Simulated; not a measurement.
# Electron–phonon scattering in VZnNi in the AlB2 type

The plan: relax VZnNi in the AlB2 type, check its phonons, and, if the lattice is stable, compute its Eliashberg function and ρ(T).

Program: an electronic-structure code. Level of theory: DFT PBE, scalar-relativistic, plane waves, PAW; PAW set soft_1. Results are calculated unless marked as measured.

This is a report of a sequence of runs, with most program output left out.

The structure was built from a prototype and need not be the compound's stable phase.

## (1) Set-up

The structure is hexagonal, space group P-6m2 (No. 187). Conventional cell: a = 3.524 Å, b = 3.524 Å, c = 3.700 Å, α = 90.00°, β = 90.00°, γ = 120.00°. Nearest to V lie 6 Zn at 2.75 Å and 6 Ni at 2.75 Å. Nearest to Zn lie 3 Ni at 2.03 Å and 6 V at 2.75 Å. Nearest to Ni lie 3 Zn at 2.03 Å and 6 V at 2.75 Å. Farther neighbours are not listed.

## (2) Rough relaxation

The start is far from rest, so a relaxation with loose thresholds does the first part.

input.yaml

```yaml
crystal:
  lattice:
    - [3.52419, 0.0, 0.0]
    - [-1.76209, 3.05204, 0.0]
    - [0.0, 0.0, 3.7004]
  atoms:
    - { symbol: V, position: [0.0, 0.0, 0.0] }
    - { symbol: Zn, position: [0.33333333, 0.66666667, 0.5] }
    - { symbol: Ni, position: [0.66666667, 0.33333333, 0.5] }
kpoints:
  mp_grid: { grid: [6, 6, 6] }
hamiltonian:
  xc: pbe
  pseudopotentials: { kind: paw, paw: { folder: soft_1 } }
scf:
  occupations: { method: gaussian, width: 0.1 }
output:
  forces: true
  stress: true
  eigenvalues: true
relax:
  adjacent_minimum: "off"
  f_tol: 0.05
  max_steps: 80
  cell: { stress_tol: 0.5 }
```

Run with:

```bash
$ dft run input.yaml --threads 4 --pin off --max-ram 12288MiB --backend cpu --events-out ev --progress --plain --runs-dir out
```

Elapsed: 20 s, on 4 threads of Arm Neoverse V1, shared host; peak memory 0.39 GiB.

This run has no spin polarisation, although Ni and V can carry a moment.

Relaxation path:

```
step  energy less that of the first step (eV)  largest force component (eV/Å)  pressure (GPa)  volume (Å³)
   1                                   0.0000                          0.0000           23.79        39.80
   2                                  -0.8788                          0.0000            6.48        42.15
   3                                  -1.3838                          0.0000            1.32        42.13
   4                                  -1.8007                          0.0000           -0.58        41.33
   5                                  -2.1740                          0.0000           -0.36        40.04
   6                                  -2.5164                          0.0000            0.18        38.70
   7                                  -2.8301                          0.0000            1.93        37.21
   8                                  -2.9498                          0.0000            3.72        36.10
   9                                  -2.9582                          0.0000           -1.10        36.98
  10                                  -2.9591                          0.0000            0.11        36.80
 11*                                  -3.0446                          0.0000            3.76        36.80
  12                                  -3.0605                          0.0000            0.99        37.34
  13                                  -3.0615                          0.0000            0.01        37.55
 14*                                  -3.0621                          0.0000            0.01        37.55
```

Relaxation steps marked * repeat the geometry before them on a plane-wave basis chosen anew for their cell, so energy and pressure can jump there.

The run keeps the 12 symmetry operations that it works with, so distortions that break them were not tested.

```
     cell as run  before  after   change
           a (Å)   3.524  4.170  +18.3 %
           b (Å)   3.524  4.170  +18.3 %
           c (Å)   3.700  2.493  -32.6 %
volume (Å³/atom)   13.27  12.52   -5.7 %
```

Final coordinates:

```cif
data_structure
_symmetry_space_group_name_H-M 'P 1'
_symmetry_Int_Tables_number 1
_cell_length_a 4.1700
_cell_length_b 4.1700
_cell_length_c 2.4934
_cell_angle_alpha 90.000
_cell_angle_beta 90.000
_cell_angle_gamma 120.000
_cell_volume 37.55
loop_
_atom_site_label
_atom_site_type_symbol
_atom_site_fract_x
_atom_site_fract_y
_atom_site_fract_z
_atom_site_occupancy
V1 V 0.00000 0.00000 0.00000 1
Zn2 Zn 0.33333 0.66667 0.50000 1
Ni3 Ni 0.66667 0.33333 0.50000 1
```

This step gave:

```
pressure          : 0.01296 GPa
volume per atom   : 12.52 Å³/atom
metallic on mesh  : yes
gap on the k-mesh : 0 eV
```

The largest force is now zero by symmetry and the largest stress component 0.068 GPa.

## (3) Relaxing cell and atoms

The structure is brought to rest under this functional.

input.yaml, the sections that differ from step 2:

```yaml
crystal:
  lattice:
    - [4.1700057568, -3.4158e-06, 0.0]
    - [-2.0849999203, 3.6113326272, 0.0]
    - [0.0, 0.0, 2.493395125]
  atoms:
    - { symbol: V, position: [0.0, 0.0, 0.0] }
    - { symbol: Zn, position: [0.3333333333, 0.6666666667, 0.5] }
    - { symbol: Ni, position: [0.6666666667, 0.3333333333, 0.5] }
kpoints:
  mp_grid: { grid: [9, 9, 12] }
relax:
  adjacent_minimum: "off"
  f_tol: 0.005
  max_steps: 80
  cell: { stress_tol: 0.05 }
# hamiltonian, scf, output: as in step 2
```

Elapsed: 13 s, on 4 threads; peak memory 0.47 GiB; 49 s of CPU time.

The steps of the relaxation:

```
step  energy less that of the first step (eV)  largest force component (eV/Å)  pressure (GPa)  volume (Å³)
   1                                   0.0000                          0.0000           -0.04        37.55
   2                                  -0.0005                          0.0000            0.01        37.54
   3                                  -0.0006                          0.0000           -0.01        37.55
   4                                  -0.0006                          0.0000           -0.01        37.55
```

The log counts 1 steps on a newly chosen plane-wave basis, not all of them marked here; energy and pressure can jump at such steps.

```
conventional cell, symmetrised  before  after  change
                         a (Å)   4.170  4.162  -0.2 %
                         b (Å)   4.170  4.162  -0.2 %
                         c (Å)   2.493  2.502  +0.4 %
              volume (Å³/atom)   12.52  12.52  +0.0 %
```

Final coordinates:

```
V Zn Ni
1.0
     4.16249    0.00000    0.00000
    -2.08124    3.60482    0.00000
     0.00000    0.00000    2.50247
V Zn Ni
1 1 1
Direct
  0.00000 0.00000 0.00000
  0.33333 0.66667 0.50000
  0.66667 0.33333 0.50000
```

Numbers from this step:

```yaml
pressure: -0.006784 GPa
```

The largest force is now zero by symmetry and the largest stress component 0.0081 GPa.

## (4) Relaxing tightly for phonons

No force is left; the cell is relaxed once more with another smearing and tight thresholds.

input.yaml, the sections that differ from step 3:

```yaml
crystal:
  lattice:
    - [4.1624887217, -3.4096e-06, 0.0]
    - [-2.0812414081, 3.6048226808, 0.0]
    - [0.0, 0.0, 2.5024706221]
  atoms:
    - { symbol: V, position: [0.0, 0.0, 0.0] }
    - { symbol: Zn, position: [0.3333333333, 0.6666666667, 0.5] }
    - { symbol: Ni, position: [0.6666666667, 0.3333333333, 0.5] }
scf:
  occupations: { method: methfessel_paxton, width: 0.2 }
relax:
  adjacent_minimum: "off"
  f_tol: 0.001
  max_steps: 60
  cell: { stress_tol: 0.01 }
# kpoints, hamiltonian, output: as in step 3
```

Wall time 13 s (4 threads); peak memory 0.47 GiB.

Little changed from the start: no atom moved by 0.005 Å and no cell edge by 0.1 %.

Numbers from this step:

| Item | Value |
| --- | --- |
| pressure | 0.002401 GPa |
| volume per atom | 12.51 Å³/atom |

The largest force is now zero by symmetry and the largest stress component 0.0049 GPa, small enough for phonons.

## (5) Phonons by linear response: q 2×2×2, k 4×4×6

Before any scattering is computed, the phonons show whether the structure is a minimum.

input.yaml

```yaml
crystal:
  lattice:
    - [4.161593589, -3.4088e-06, 0.0]
    - [-2.0807938423, 3.6040474727, 0.0]
    - [0.0, 0.0, 2.502745684]
  atoms:
    - { symbol: V, position: [0.0, 0.0, 0.0] }
    - { symbol: Zn, position: [0.3333333333, 0.6666666667, 0.5] }
    - { symbol: Ni, position: [0.6666666667, 0.3333333333, 0.5] }
kpoints:
  mp_grid: { grid: [4, 4, 6] }
hamiltonian:
  xc: pbe
  pseudopotentials: { kind: paw, paw: { folder: soft_1 } }
scf:
  occupations: { method: methfessel_paxton, width: 0.2 }
output:
  eigenvalues: true
phonons:
  method: dfpt
  qmesh: [2, 2, 2]
  temperatures: { t_max: 1000, t_step: 50 }
  qpath:
    path:
      - [[0.0, 0.0, 0.0], [0.5, 0.0, 0.0], [0.33333333, 0.33333333, 0.0], [0.0, 0.0, 0.0], [0.0, 0.0, 0.5], [0.5, 0.0, 0.5], [0.33333333, 0.33333333, 0.5], [0.0, 0.0, 0.5]]
      - [[0.5, 0.0, 0.5], [0.5, 0.0, 0.0]]
      - [[0.33333333, 0.33333333, 0.5], [0.33333333, 0.33333333, 0.0]]
    npoints: 10
```

Wall time 48 s (4 threads); peak memory 0.53 GiB; 3 min of CPU time.

This step gave:

| Property | Result |
| --- | --- |
| zero point energy | 0.1088 eV/cell |
| share of imaginary modes in the plain interpolation between solved wavevectors | 0 |
| highest frequency, solved or plainly interpolated | 296.9 cm⁻¹ |
| Debye temperature (second moment) | 381 K |

Solved on the 2×2×2 mesh alone; all other wavevectors are interpolated. The phonon branches at the labelled points (cm⁻¹):

```
    point  branch 1  branch 2  branch 3  branch 4  branch 5  branch 6  branch 7  branch 8  branch 9
        Γ         0         0         0        58       180       242       242       269       269
  halfway        48        63        75       130       168       209       212       273       287
        M        49        90       114       150       173       186       216       252       297
  halfway        51        92       119       147       157       192       222       259       290
        K        52        97       131       138       143       194       230       270       278
  halfway        50        68        84       146       164       200       208       276       286
        Γ         0         0         0        58       180       242       242       269       269
  halfway        79        79       171       174       225       247       247       268       268
        A       102       102       237       248       259       259       259       265       265
  halfway       109       140       214       223       242       250       261       267       274
        L       115       146       201       214       240       242       244       268       276
  halfway        97       169       202       210       228       230       255       272       274
        H        85       191       204       208       215       220       259       272       274
  halfway       106       152       206       219       236       253       256       268       274
        A       102       102       237       248       259       259       259       265       265
jump to L       115       146       201       214       240       242       244       268       276
  halfway       118       139       169       180       199       208       232       251       287
        M        49        90       114       150       173       186       216       252       297
jump to H        85       191       204       208       215       220       259       272       274
  halfway       102       159       168       174       185       212       241       259       276
        K        52        97       131       138       143       194       230       270       278
```

Lowest modes at the softest wavevector of the mesh. Modes at q = (0.500, 0.500, 0.000), with each element's share of the kinetic energy:

```
mode  frequency (cm⁻¹)  V %  Zn %  Ni %
   1              49.2    1     8    91
   2              89.5   10    80     9
   3             114.1   16    54    30
   4             149.9   88    12     0
   5             173.2   34    46    20
   6             185.7   60     0    39
```

Displacements in mode 1 (49.2 cm⁻¹), the largest set to 1, in the home cell:
```
V1   0.00  0.00 -0.13
Zn2  0.00  0.00 -0.28
Ni3  0.00  0.00 -1.00
```

Displacements in mode 6 (185.7 cm⁻¹), the largest set to 1, in the home cell:
```
V1  0.58 1.00 0.00
Zn2 0.03 0.05 0.00
Ni3 0.43 0.75 0.00
```

Among the solved wavevectors the lowest mode, translations apart, is 49.2 cm⁻¹, so these are real on this k mesh.

## (6) Electron–phonon run: q 2×2×2, k 4×4×6, scattering 8×8×12

The cheapest meshes give a first estimate and the cost of a run.

input.yaml, as its differences from that of step 5:

```diff
@@ -28 +28,6 @@
     npoints: 10
+  electrical_resistivity:
+    mesh: [8, 8, 12]
+    temperatures: [20.0, 50.0, 77.0, 100.0, 150.0, 200.0, 300.0, 400.0, 600.0, 800.0]
+  superconductivity: { mesh: [8, 8, 12], eliashberg_equations: false }
+  electron_occupations: "off"
```

It took 1.8 min on 4 threads; peak memory 0.72 GiB; 6.7 min of CPU time.

Numbers from this step:

| Property | Result |
| --- | --- |
| resistivity at 300 K | 49.5 μΩ cm, mean of the axes |
| coupling constant λ | 0.4194 |
| density of states at the Fermi level | 0.9307 states/eV a spin and cell |
| log mean phonon energy ħω_log | 16.97 meV |
| transport coupling constant λ_tr | 0.4086, 0.4086, 0.5357 (xx, yy, zz) |
| Drude plasma energy | 2.68, 2.68, 5.416 eV (xx, yy, zz) |
| resistivity times mean free path | 19.61, 19.61, 6.932 × 10⁻¹⁶ Ω m² (xx, yy, zz) |
| second-moment phonon energy ħω₂ | 20.64 meV |

The Eliashberg function α²F has structure finer than the step of the table below, so its rows give means over 1 meV, whole bins alone (the curve runs from 0.144 to 36.7 meV). Peaks (meV: height): α²F 13.1: 0.216, 18.8: 0.236, 24.3: 0.312, 33.5: 0.196; α²F tr 13.1: 0.248, 18.8: 0.271, 25.7: 0.416, 34.1: 0.202.

Table of Eliashberg function α²F by phonon energy; means over each step:

```
phonon energy (meV)      α²F   α²F tr
                  2   2.0e-5        0
                  3   1.4e-4   6.2e-5
                  4   5.6e-4   2.7e-4
                  5  0.00194  0.00103
                  6   0.0207   0.0147
                  7   0.0651   0.0549
                  8   0.0668   0.0565
                  9   0.0673   0.0577
                 10   0.0723   0.0624
                 11   0.0910   0.0906
                 12    0.128    0.146
                 13    0.185    0.211
                 14    0.115    0.121
                 15   0.0800   0.0826
                 16   0.0757   0.0762
                 17   0.0685   0.0688
                 18    0.120    0.137
                 19    0.219    0.257
                 20    0.153    0.188
                 21    0.151    0.176
                 22    0.140    0.162
                 23    0.121    0.131
                 24    0.218    0.252
                 25    0.280    0.371
                 26    0.257    0.337
                 27    0.195    0.226
                 28    0.181    0.194
                 29    0.165    0.179
                 30    0.128    0.138
                 31    0.128    0.134
                 32    0.124    0.129
                 33    0.156    0.150
                 34    0.150    0.146
                 35   0.0500   0.0476
                 36   0.0256   0.0254
```

Some states were left unconverged by the eigensolver. By its own test the run is not converged in the mesh. λ = 0.419 and 49.5 μΩ cm at 300 K. The run's own test puts 26 % between its two finest meshes on the component of the resistivity at 300 K that moves most, so it is not converged. By the run's own test λ moves by 19 % between its two finest scattering meshes.

(Part 1 of 2 ends here.)

[Logs are printed without paths, hosts, clocks, repeated set-up lines and the standing remarks that a program may print on its own settings, such as how far it seeks lower states.]

[Hosts, paths, dates, database ids (printed as entryN), source tags and the programs' standing remarks are cut or masked in the printed files.]
